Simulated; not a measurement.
# Electron–phonon scattering in PtWAu in the AlB2 type

Aim: how strongly do electrons couple to phonons in PtWAu in the AlB2 type, and what resistivity does that give?

Method: DFT PBE, scalar-relativistic, plane waves, PAW; PAW set soft_1.

The structure was built from a prototype and need not be the compound's stable phase.

## 1. The structure

It takes space group P-6m2 (No. 187, hexagonal). The conventional cell has a = 3.746 Å, b = 3.746 Å, c = 3.934 Å, α = 90.00°, β = 90.00°, γ = 120.00°. W has 6 Au at 2.92 Å and 6 Pt at 2.92 Å nearest. Nearest to Au lie 3 Pt at 2.16 Å and 6 W at 2.92 Å. Pt has 3 Au at 2.16 Å and 6 W at 2.92 Å nearest. Farther neighbours are not listed.

Structure file:

```cif
data_structure
_symmetry_space_group_name_H-M 'P-6m2'
_symmetry_Int_Tables_number 187
_cell_length_a 3.7464
_cell_length_b 3.7464
_cell_length_c 3.9337
_cell_angle_alpha 90.000
_cell_angle_beta 90.000
_cell_angle_gamma 120.000
_cell_volume 47.82
loop_
_atom_site_label
_atom_site_type_symbol
_atom_site_symmetry_multiplicity
_atom_site_Wyckoff_symbol
_atom_site_fract_x
_atom_site_fract_y
_atom_site_fract_z
_atom_site_occupancy
W1 W 1 a 0.00000 0.00000 0.00000 1
Au1 Au 1 d 0.33333 0.66667 0.50000 1
Pt1 Pt 1 f 0.66667 0.33333 0.50000 1
```

## 2. Rough relaxation

The start is far from rest, so a relaxation with loose thresholds does the first part.

Input file input.yaml:

```yaml
crystal:
  lattice:
    - [3.74642, 0.0, 0.0]
    - [-1.87321, 3.2445, 0.0]
    - [0.0, 0.0, 3.93374]
  atoms:
    - { symbol: W, position: [0.0, 0.0, 0.0] }
    - { symbol: Au, position: [0.33333333, 0.66666667, 0.5] }
    - { symbol: Pt, position: [0.66666667, 0.33333333, 0.5] }
kpoints:
  mp_grid: { grid: [6, 6, 6] }
hamiltonian:
  xc: pbe
  pseudopotentials: { kind: paw, paw: { folder: soft_1 } }
scf:
  occupations: { method: gaussian, width: 0.1 }
output:
  forces: true
  stress: true
  eigenvalues: true
relax:
  adjacent_minimum: "off"
  f_tol: 0.05
  max_steps: 80
  cell: { stress_tol: 0.5 }
```

Started as:

```
$ dft run input.yaml --threads 4 --pin off --max-ram 12288MiB --backend cpu --events-out ev --progress --plain --runs-dir out
```

Numbers of over 12 decimals in the logs are rounded to 6 here.

Log:

```text
The last accepted step is kept in <dir> (removed where the run ends without a failure and the disk answers)
Engine: dft, aarch64-unknown-linux-gnu
Pseudopotentials: kind: paw
Pseudopotential: W, paw, valence charge 14, recommended cutoff 420 eV (normal), soft_1/W.paw
Pseudopotential: Au, paw, valence charge 19, recommended cutoff 420 eV (normal), soft_1/Au.paw
Pseudopotential: Pt, paw, valence charge 18, recommended cutoff 420 eV (normal), soft_1/Pt.paw
Functional definition: PBE
  parameter kappa = 0.804
  parameter beta = 0.066725
  exchange = pbe_x(kappa = kappa, mu = beta*pi^2/3)
  correlation = pbe_c(beta = beta)
Crystal: 3 atoms, lattice volume = 47.816 Å³
Basis set: ecut = 420 eV, 925 PW (Γ), exchange–correlation on 54×54×54 points (8 copies of the dense FFT grid, shifted against one another)
Bands: 31, of which v1, the nominal top of the filled ones, is band 26 counted from 1 (25 counted from 0)
Symmetry: 12 space group operations
Space group: P-6m2 (ITA 187), of the structure as read, at distance tolerance 3.6e-5 Å
k-points: 28 of 216 (time reversal used)
Non-local potential: W, projectors of the file, l = 0: 3, l = 1: 2, l = 2: 2, l = 3: 1
Non-local potential: Au, projectors of the file, l = 0: 3, l = 1: 2, l = 2: 2, l = 3: 1
Non-local potential: Pt, projectors of the file, l = 0: 3, l = 1: 2, l = 2: 2, l = 3: 1
PAW form: soft (Blöchl's): semilocal exchange-correlation on the pseudo side does not see the compensation charge
PAW one-centre angular grid: W, 590 points (default); XC on 64 Gauss nodes
PAW one-centre angular grid: Au, 590 points (default); XC on 64 Gauss nodes
PAW one-centre angular grid: Pt, 590 points (default); XC on 64 Gauss nodes
Initial density: superposition of atomic densities (chi_scale 0.1, normalization cell, long waves kept (reshape's long-wave potential 0.00 eV rms))
Initial wavefunctions: pseudopotential atomic-orbital guess
Functional: x = pbe(κ = 0.804, μ = 0.219515), c = pbe(β = 0.066725)
SCF iter   1: F=—  HF=-36055.802701 eV  |F-HF|=—  |Δ(HF+E_count)|=         —  Δρ=1.50e-1  dr2=1.84e1  ethr=3.10e-3  ⟨swp⟩=5.1  Hψ=2962  notcnv=0
preconditioner: auto → Kerker (q_TF=auto, 2.758 Å⁻¹)  [metal: Δε(μ)=0.037 eV  Ē_g=7.514 eV  σ=0.100 eV  W_gap=0.21  n_scr=20 (ndim 8)  ℏωp=27.9 eV  f_vac=0.000  D(μ)=5.53/eV (n_scr^D=70)]
SCF iter   2: F=—  HF=-36053.775049 eV  |F-HF|=—  |Δ(HF+E_count)|=    2.03e0  Δρ=7.76e-2  dr2=5.38e0  ethr=3.10e-3  ⟨swp⟩=2.1  Hψ=1572  notcnv=0  defer=11
SCF iter   3: F=—  HF=-36052.862794 eV  |F-HF|=—  |Δ(HF+E_count)|=   9.12e-1  Δρ=1.66e-2  dr2=3.22e-1  ethr=3.10e-3  ⟨swp⟩=2.4  Hψ=1394  notcnv=0  defer=11
SCF iter   4: F=—  HF=-36052.796119 eV  |F-HF|=—  |Δ(HF+E_count)|=   6.67e-2  Δρ=3.71e-3  dr2=9.55e-3  ethr=6.32e-4  ⟨swp⟩=2.2  Hψ=1210  notcnv=0  defer=10
SCF iter   5: F=—  HF=-36052.793951 eV  |F-HF|=—  |Δ(HF+E_count)|=   2.17e-3  Δρ=1.07e-3  dr2=7.46e-4  ethr=1.87e-5  ⟨swp⟩=2.0  Hψ=1104  notcnv=0  defer=10
SCF iter   6: F=—  HF=-36052.793795 eV  |F-HF|=—  |Δ(HF+E_count)|=   1.55e-4  Δρ=3.09e-4  dr2=7.70e-5  ethr=1.46e-6  ⟨swp⟩=2.2  Hψ=1113  notcnv=0  defer=10
SCF iter   7: F=—  HF=-36052.793782 eV  |F-HF|=—  |Δ(HF+E_count)|=   1.38e-5  Δρ=9.59e-5  dr2=3.82e-6  ethr=1.51e-7  ⟨swp⟩=2.0  Hψ=1135  notcnv=0  defer=10
SCF iter   8: F=—  HF=-36052.793781 eV  |F-HF|=—  |Δ(HF+E_count)|=   2.70e-7  Δρ=2.22e-5  dr2=3.19e-7  ethr=7.48e-9  ⟨swp⟩=2.5  Hψ=1326  notcnv=0  defer=10
SCF iter   9: F=-36052.793781 eV  HF=-36052.793781 eV  |F-HF|=3.65e-9  |Δ(HF+E_count)|=   1.23e-8  Δρ=4.70e-6  dr2=1.11e-8  ethr=1.96e-10  ⟨swp⟩=6.3  Hψ=3101  notcnv=0
SCF 1 converged in 9 iterations: F = -36052.793781 eV  dr2 = 1.11e-8
  greatest PAW one-centre occupation: 1.000 electrons in one spin orbital (limit 2), on the Pt atom at site 2 (counted from 0), in its partial waves of l = 0
relax step   1: F+E_penalty+E_count = -36052.79378126 eV  Δ(F+E_penalty+E_count) = +0.000e0 eV  max|allowed force component| = 3.022e-16 eV/Å  Δτ_max = 0.0000 Å  P = +81.154 GPa  Ω = 47.816 Å³  (9 SCF iters, dr2 threshold 1.00e-7 eV, accepted)
Crystal: 3 atoms, lattice volume = 52.454 Å³
Basis set: ecut = 420 eV, 1057 PW (Γ), exchange–correlation on 54×54×54 points (8 copies of the dense FFT grid, shifted against one another)
Initial density: handed on by an earlier stage of this run
Initial wavefunctions: those handed on with the density
SCF iter   1: F=—  HF=-36055.696922 eV  |F-HF|=—  |Δ(HF+E_count)|=         —  Δρ=4.19e-2  dr2=2.07e0  ethr=3.10e-3  ⟨swp⟩=5.2  Hψ=3454  notcnv=0
preconditioner: auto → Kerker (q_TF=auto, 2.716 Å⁻¹)  [metal: Δε(μ)=0.034 eV  Ē_g=7.398 eV  σ=0.100 eV  W_gap=0.19  n_scr=20 (ndim 8)  ℏωp=26.6 eV  f_vac=0.000  D(μ)=6.04/eV (n_scr^D=82)]
SCF iter   2: F=—  HF=-36055.537599 eV  |F-HF|=—  |Δ(HF+E_count)|=   1.59e-1  Δρ=1.70e-2  dr2=4.07e-1  ethr=3.10e-3  ⟨swp⟩=1.0  Hψ=1092  notcnv=0
SCF iter   3: F=—  HF=-36055.498709 eV  |F-HF|=—  |Δ(HF+E_count)|=   3.89e-2  Δρ=4.44e-3  dr2=1.08e-2  ethr=7.98e-4  ⟨swp⟩=1.2  Hψ=864  notcnv=0  defer=12
SCF iter   4: F=—  HF=-36055.496459 eV  |F-HF|=—  |Δ(HF+E_count)|=   2.25e-3  Δρ=1.10e-3  dr2=1.68e-3  ethr=2.11e-5  ⟨swp⟩=2.0  Hψ=1405  notcnv=0  defer=11
SCF iter   5: F=—  HF=-36055.496308 eV  |F-HF|=—  |Δ(HF+E_count)|=   1.51e-4  Δρ=3.31e-4  dr2=4.82e-5  ethr=3.29e-6  ⟨swp⟩=1.1  Hψ=860  notcnv=0  defer=11
SCF iter   6: F=—  HF=-36055.496315 eV  |F-HF|=—  |Δ(HF+E_count)|=   6.89e-6  Δρ=8.08e-5  dr2=4.57e-6  ethr=9.44e-8  ⟨swp⟩=1.7  Hψ=966  notcnv=0  defer=11
SCF iter   7: F=-36055.496315 eV  HF=-36055.496315 eV  |F-HF|=8.93e-8  |Δ(HF+E_count)|=   1.06e-7  Δρ=1.91e-5  dr2=2.25e-7  ethr=5.88e-10  ⟨swp⟩=5.2  Hψ=3251  notcnv=0
SCF 2 converged in 7 iterations: F = -36055.496315 eV  dr2 = 2.25e-7
relax step   2: F+E_penalty+E_count = -36055.49631477 eV  Δ(F+E_penalty+E_count) = -2.703e0 eV  max|allowed force component| = 2.976e-16 eV/Å  Δτ_max = 0.0000 Å  P = +35.122 GPa  Ω = 52.454 Å³  energy of the carried Pulay correction = -3.002e-3 eV  (7 SCF iters, dr2 threshold 3.00e-7 eV, accepted)
Crystal: 3 atoms, lattice volume = 54.051 Å³
Basis set: ecut = 420 eV, 1033 PW (Γ), exchange–correlation on 54×54×54 points (8 copies of the dense FFT grid, shifted against one another)
iter 1 solved again at ethr=1.02e-3 eV; its pass at ethr=3.10e-3 eV (dr2=5.19e-1 eV) is discarded
SCF iter   1: F=—  HF=-36057.337234 eV  |F-HF|=—  |Δ(HF+E_count)|=         —  Δρ=2.37e-2  dr2=5.20e-1  ethr=1.02e-3  ⟨swp⟩=1.0  Hψ=4287  notcnv=0
[...]
[... from here on, the SCF cycles and remarks between the steps are left out ...]
relax step   4: F+E_penalty+E_count = -36058.43530662 eV  Δ(F+E_penalty+E_count) = -1.165e0 eV  max|allowed force component| = 2.652e-16 eV/Å  Δτ_max = 0.0000 Å  P = +4.713 GPa  Ω = 53.972 Å³  energy of the carried Pulay correction = -4.652e-3 eV  (6 SCF iters, dr2 threshold 3.00e-7 eV, accepted)
relax step   5: F+E_penalty+E_count = -36059.38527013 eV  Δ(F+E_penalty+E_count) = -9.500e-1 eV  max|allowed force component| = 1.357e-16 eV/Å  Δτ_max = 0.0000 Å  P = -0.168 GPa  Ω = 52.915 Å³  energy of the carried Pulay correction = -4.373e-3 eV  (6 SCF iters, dr2 threshold 3.00e-7 eV, accepted)
relax step   6: F+E_penalty+E_count = -36060.19859141 eV  Δ(F+E_penalty+E_count) = -8.133e-1 eV  max|allowed force component| = 2.652e-16 eV/Å  Δτ_max = 0.0000 Å  P = -1.242 GPa  Ω = 51.227 Å³  energy of the carried Pulay correction = -3.681e-3 eV  (6 SCF iters, dr2 threshold 3.00e-7 eV, accepted)
relax step   7: F+E_penalty+E_count = -36060.88432724 eV  Δ(F+E_penalty+E_count) = -6.857e-1 eV  max|allowed force component| = 6.168e-17 eV/Å  Δτ_max = 0.0000 Å  P = +0.494 GPa  Ω = 49.287 Å³  energy of the carried Pulay correction = -2.781e-3 eV  (6 SCF iters, dr2 threshold 3.00e-7 eV, accepted)
relax step   8: F+E_penalty+E_count = -36061.33080024 eV  Δ(F+E_penalty+E_count) = -4.465e-1 eV  max|allowed force component| = 2.436e-16 eV/Å  Δτ_max = 0.0000 Å  P = +5.799 GPa  Ω = 47.354 Å³  energy of the carried Pulay correction = -1.843e-3 eV  (6 SCF iters, dr2 threshold 3.00e-7 eV, accepted)
relax step   9: F+E_penalty+E_count = -36061.39283800 eV  Δ(F+E_penalty+E_count) = -6.204e-2 eV  max|allowed force component| = 8.635e-17 eV/Å  Δτ_max = 0.0000 Å  P = -2.523 GPa  Ω = 48.450 Å³  energy of the carried Pulay correction = -2.696e-3 eV  (6 SCF iters, dr2 threshold 3.00e-7 eV, accepted)
relax step  10: F+E_penalty+E_count = -36061.39722703 eV  Δ(F+E_penalty+E_count) = -4.389e-3 eV  max|allowed force component| = 1.449e-16 eV/Å  Δτ_max = 0.0000 Å  P = +0.113 GPa  Ω = 48.035 Å³  energy of the carried Pulay correction = -2.411e-3 eV  (6 SCF iters, dr2 threshold 3.00e-7 eV, accepted)
relax step  11: F+E_penalty+E_count = -36061.49047549 eV  Δ(F+E_penalty+E_count) = -9.325e-2 eV  max|allowed force component| = 1.511e-16 eV/Å  Δτ_max = 0.0000 Å  P = +3.312 GPa  Ω = 48.035 Å³  stress off target by 4.86e0 GPa  SCF on the basis re-selected at this cell (its energy is not comparable with the rows above)  (6 SCF iters)
relax step  12: F+E_penalty+E_count = -36061.50081257 eV  Δ(F+E_penalty+E_count) = -1.034e-2 eV  max|allowed force component| = 8.018e-17 eV/Å  Δτ_max = 0.0000 Å  P = +0.580 GPa  Ω = 48.540 Å³  energy of the carried Pulay correction = -2.634e-4 eV  (6 SCF iters, dr2 threshold 3.00e-7 eV, accepted)
relax step  13: F+E_penalty+E_count = -36061.50115633 eV  Δ(F+E_penalty+E_count) = -3.438e-4 eV  max|allowed force component| = 2.220e-16 eV/Å  Δτ_max = 0.0000 Å  P = +0.032 GPa  Ω = 48.647 Å³  energy of the carried Pulay correction = -3.197e-4 eV  (6 SCF iters, dr2 threshold 3.00e-7 eV, accepted)
iter 1 solved again at ethr=1.38e-8 eV; its pass at ethr=3.10e-3 eV (dr2=7.03e-6 eV) is discarded
SCF iter   1: F=—  HF=-36061.501329 eV  |F-HF|=—  |Δ(HF+E_count)|=         —  Δρ=3.23e-4  dr2=1.16e-6  ethr=1.38e-8  ⟨swp⟩=3.2  Hψ=5269  notcnv=0
preconditioner: auto → none  [metal: Δε(μ)=0.062 eV  Ē_g=7.326 eV  σ=0.100 eV  W_gap=0.33  n_scr=8 (ndim 8)  ℏωp=27.7 eV  f_vac=0.000  D(μ)=0.91/eV (n_scr^D=6)]
SCF iter   2: F=—  HF=-36061.501428 eV  |F-HF|=—  |Δ(HF+E_count)|=   9.82e-5  Δρ=1.61e-4  dr2=2.83e-7  ethr=2.27e-9  ⟨swp⟩=1.0  Hψ=868  notcnv=0
iter 3 did not close the SCF: its close was put off for the readings that it lacked (scf_convergence_deferred on its scf_iter line)
SCF iter   3: F=-36061.501454 eV  HF=-36061.501454 eV  |F-HF|=4.54e-9  |Δ(HF+E_count)|=   2.67e-5  Δρ=2.88e-6  dr2=1.51e-9  ethr=5.54e-10  ⟨swp⟩=1.0  Hψ=868  notcnv=0
iter 4 did not close the SCF: its close was put off for the readings that it lacked (scf_convergence_deferred on its scf_iter line)
SCF iter   4: F=-36061.501454 eV  HF=-36061.501454 eV  |F-HF|=6.55e-11  |Δ(HF+E_count)|=   5.31e-9  Δρ=6.43e-7  dr2=7.19e-11  ethr=2.96e-12  ⟨swp⟩=2.0  Hψ=1579  notcnv=0
iter 5 did not close the SCF: its close was put off for the readings that it lacked (scf_convergence_deferred on its scf_iter line)
SCF iter   5: F=-36061.501454 eV  HF=-36061.501454 eV  |F-HF|=7.28e-12  |Δ(HF+E_count)|=  9.46e-11  Δρ=9.49e-8  dr2=1.68e-12  ethr=1.00e-12  ⟨swp⟩=1.0  Hψ=868  notcnv=0
SCF iter   6: F=-36061.501454 eV  HF=-36061.501454 eV  |F-HF|=7.28e-12  |Δ(HF+E_count)|=  7.28e-12  Δρ=1.53e-8  dr2=5.73e-14  ethr=1.00e-12  ⟨swp⟩=1.0  Hψ=1848  notcnv=0
SCF 14 converged in 6 iterations: F = -36061.501454 eV  dr2 = 5.73e-14
relax step  14: F+E_penalty+E_count = -36061.50145435 eV  Δ(F+E_penalty+E_count) = -2.980e-4 eV  max|allowed force component| = 2.097e-16 eV/Å  Δτ_max = 0.0000 Å  P = +0.027 GPa  Ω = 48.647 Å³  stress off target by 6.27e-2 GPa  SCF on the basis re-selected at this cell (its energy is not comparable with the rows above)  (6 SCF iters)
basis re-selected at this cell: Δ(F+E_penalty+E_count) = -2.980e-4 eV, ΔP = -0.005 GPa vs the last step (what re-selecting the basis moved, of the pressure what is left beyond the Pulay correction that the steps carried, after the strain that the cell walked since its last selection, with what the two solves' SCF thresholds leave and, on support functions, any second-order correction that the steps lacked; it is no m [...]
SCF converged after 6 iterations
Free energy (F): -36061.501454 eV
Harris-Foulkes:  -36061.501454 eV  (|F-HF|=7.28e-12)
Internal energy: -36061.496908 eV  (E = F + TS)
E sigma→0 (E₀):  -36061.499181 eV
Entropy (-TS):   -0.004546 eV (-1.515 meV/atom)
Fermi energy:    22.112755 eV
--- Per-component energies (eV) ---
  E_band       = -445.973029
  E_kinetic    = 1591.208215
  E_local      = -3852.182158  (includes V_loc(G=0)·N_el)
  E_nonlocal   = 273.930988
  E_hartree    = 1588.841256
  E_xc         = -715.137987
  E_vxc        = -764.180089  (∫ρ·V_xc dr)
  E_paw        = -27790.890232  (= ΣΔE_a)
  E_vpaw       = -872.435348  (= ΣTr[D̂ρ^β])
  E_aug_tail   = 0.002835  (compensation charges beyond the density's cutoff)
  E_ewald      = -7157.269827
  E_smearing   = -0.004546  (= −TS)
  E_closure    = 0.000000  (closes the sum)
  Σ components = -36061.501454   (vs F -36061.501454, Δ=0.00e0)
--- Forces (eV/Å), atoms counted from 1 ---
  atom   1  W      0.00000000     0.00000000     0.00000000
  atom   2  Au     0.00000000    -0.00000000     0.00000000
  atom   3  Pt    -0.00000000     0.00000000     0.00000000
  max |Σ_I F_I| component: 3.70e-17 eV/Å
--- Stress (GPa, compression-positive) ---
        0.062670       0.000000       0.000000
        0.000000       0.062670       0.000000
        0.000000       0.000000      -0.044635
  P = ⅓ Tr σ = 0.0269 GPa (0.269 kbar)
--- Band table (eV; the first three rows and the last of 28) ---
  k-point 0: bands = [... 22 lower, 19.7820, 19.7820, 20.2748, 20.2748, 24.5209, 24.5209, 26.2563, 28.5141, ... 1 higher]
  k-point 1: bands = [... 22 lower, 19.3742, 20.1485, 21.2407, 21.2407, 23.7155, 23.7155, 26.4620, 27.9701, ... 1 higher]
  k-point 2: bands = [... 22 lower, 19.9697, 22.7167, 22.7167, 22.9348, 22.9666, 22.9666, 26.8799, 27.2394, ... 1 higher]
  k-point 27: bands = [... 22 lower, 20.8079, 20.9732, 21.3785, 22.7085, 23.2936, 24.3083, 26.2980, 26.3536, ... 1 higher]
--- Relaxed structure (12 steps of the walk, 12 accepted, 2 SCFs on fresh bases) ---
  F+E_penalty+E_count = -36061.50145435 eV   max|allowed force component| = 2.097e-16 eV/Å   (the final SCF, on the basis selected at the relaxed cell)
  cell:  # Å, volume = 48.6466 Å³
    - [4.547051, 0, 0.0]
    - [-2.273525, 3.937862, 0.0]
    - [0.0, 0.0, 2.716830]
  atoms:
    - { symbol: W, position: [0, 0, 0.0] }
    - { symbol: Au, position: [0.333333, 0.666667, 0.500000] }
    - { symbol: Pt, position: [0.666667, 0.333333, 0.500000] }
```

It took 18 s on 4 threads of Arm Neoverse V1, shared host; peak memory 0.41 GiB.

The steps of the relaxation:

```csv
step,energy less that of the first step (eV),largest force component (eV/Å),pressure (GPa),volume (Å³)
1,0.0000,0.0000,81.15,47.82
2,-2.7025,0.0000,35.12,52.45
3,-4.4768,0.0000,14.44,54.05
4,-5.6415,0.0000,4.71,53.97
5,-6.5915,0.0000,-0.17,52.91
6,-7.4048,0.0000,-1.24,51.23
7,-8.0905,0.0000,0.49,49.29
8,-8.5370,0.0000,5.80,47.35
9,-8.5991,0.0000,-2.52,48.45
10,-8.6034,0.0000,0.11,48.04
11*,-8.6967,0.0000,3.31,48.04
12,-8.7070,0.0000,0.58,48.54
13,-8.7074,0.0000,0.03,48.65
14*,-8.7077,0.0000,0.03,48.65
```

Relaxation steps marked * repeat the geometry before them on a plane-wave basis chosen anew for their cell, so energy and pressure can jump there.

Forces are held to the 12 operations that the run works with; a distortion that breaks them can't arise in this run.

```csv
cell as run,before,after,change
a (Å),3.746,4.547,+21.4 %
b (Å),3.746,4.547,+21.4 %
c (Å),3.934,2.717,-30.9 %
volume (Å³/atom),15.94,16.22,+1.7 %
```

The relaxed structure:

```cif
data_structure
_symmetry_space_group_name_H-M 'P 1'
_symmetry_Int_Tables_number 1
_cell_length_a 4.5471
_cell_length_b 4.5471
_cell_length_c 2.7168
_cell_angle_alpha 90.000
_cell_angle_beta 90.000
_cell_angle_gamma 120.000
_cell_volume 48.65
loop_
_atom_site_label
_atom_site_type_symbol
_atom_site_fract_x
_atom_site_fract_y
_atom_site_fract_z
_atom_site_occupancy
W1 W 0.00000 0.00000 0.00000 1
Au2 Au 0.33333 0.66667 0.50000 1
Pt3 Pt 0.66667 0.33333 0.50000 1
```

Numbers from this step:

```
pressure          : 0.02690 GPa
volume per atom   : 16.22 Å³/atom
metallic on mesh  : yes
gap on the k-mesh : 0 eV
```

The largest force is now zero by symmetry and the largest stress component 0.063 GPa.

## 3. Relaxation

The structure is brought to rest under this functional.

input.yaml, the sections that differ from step 2:

```yaml
crystal:
  lattice:
    - [4.5470508157, 0.0, 0.0]
    - [-2.2735254079, 3.9378615187, 0.0]
    - [0.0, 0.0, 2.7168296292]
  atoms:
    - { symbol: W, position: [0.0, 0.0, 0.0] }
    - { symbol: Au, position: [0.3333333333, 0.6666666667, 0.5] }
    - { symbol: Pt, position: [0.6666666667, 0.3333333333, 0.5] }
kpoints:
  mp_grid: { grid: [9, 9, 10] }
relax:
  adjacent_minimum: "off"
  f_tol: 0.005
  max_steps: 80
  cell: { stress_tol: 0.05 }
# hamiltonian, scf, output: as in step 2
```

Log:

```text
[the first part of the log is left out]
  E_vxc        = -764.146324  (∫ρ·V_xc dr)
  E_paw        = -27790.867344  (= ΣΔE_a)
  E_vpaw       = -872.389599  (= ΣTr[D̂ρ^β])
  E_aug_tail   = 0.002838  (compensation charges beyond the density's cutoff)
  E_ewald      = -7155.866874
  E_smearing   = -0.004760  (= −TS)
  E_closure    = 0.000000  (closes the sum)
  Σ components = -36061.460471   (vs F -36061.460471, Δ=0.00e0)
[...]
--- Stress (GPa, compression-positive) ---
       -0.049990       0.000000       0.000000
        0.000000      -0.049990       0.000000
        0.000000       0.000000      -0.041989
  P = ⅓ Tr σ = -0.0473 GPa (-0.473 kbar)
--- Band table (eV; the first three rows and the last of 72) ---
[...]
--- Relaxed structure (4 steps of the walk, 3 accepted, 1 SCFs on fresh bases) ---
[...]
cell:  # Å, volume = 48.6746 Å³
    - [4.546143, 2.8861729473756646e-11, 0]
    - [-2.273072, 3.937076, 0]
    - [0, 0, 2.719478]
  atoms:
    - { symbol: W, position: [0, 0, 0] }
    - { symbol: Au, position: [0.333333, 0.666667, 0.5] }
    - { symbol: Pt, position: [0.666667, 0.333333, 0.5] }
```

Run time: 16 s. Hardware: 4 threads; peak memory 0.48 GiB.

Little changed from the start: no atom moved by 0.005 Å and no cell edge by 0.1 %.

Numbers from this step:

- pressure: -0.04732 GPa

The largest force is now zero by symmetry and the largest stress component 0.050 GPa.

(Continued in part 2 of 4.)

[Logs are printed without paths, hosts, clocks, repeated set-up lines and the standing remarks that a program may print on its own settings, such as how far it seeks lower states.]

[Hosts, paths, dates, database ids (printed as entryN), source tags and the programs' standing remarks are cut or masked in the printed files.]
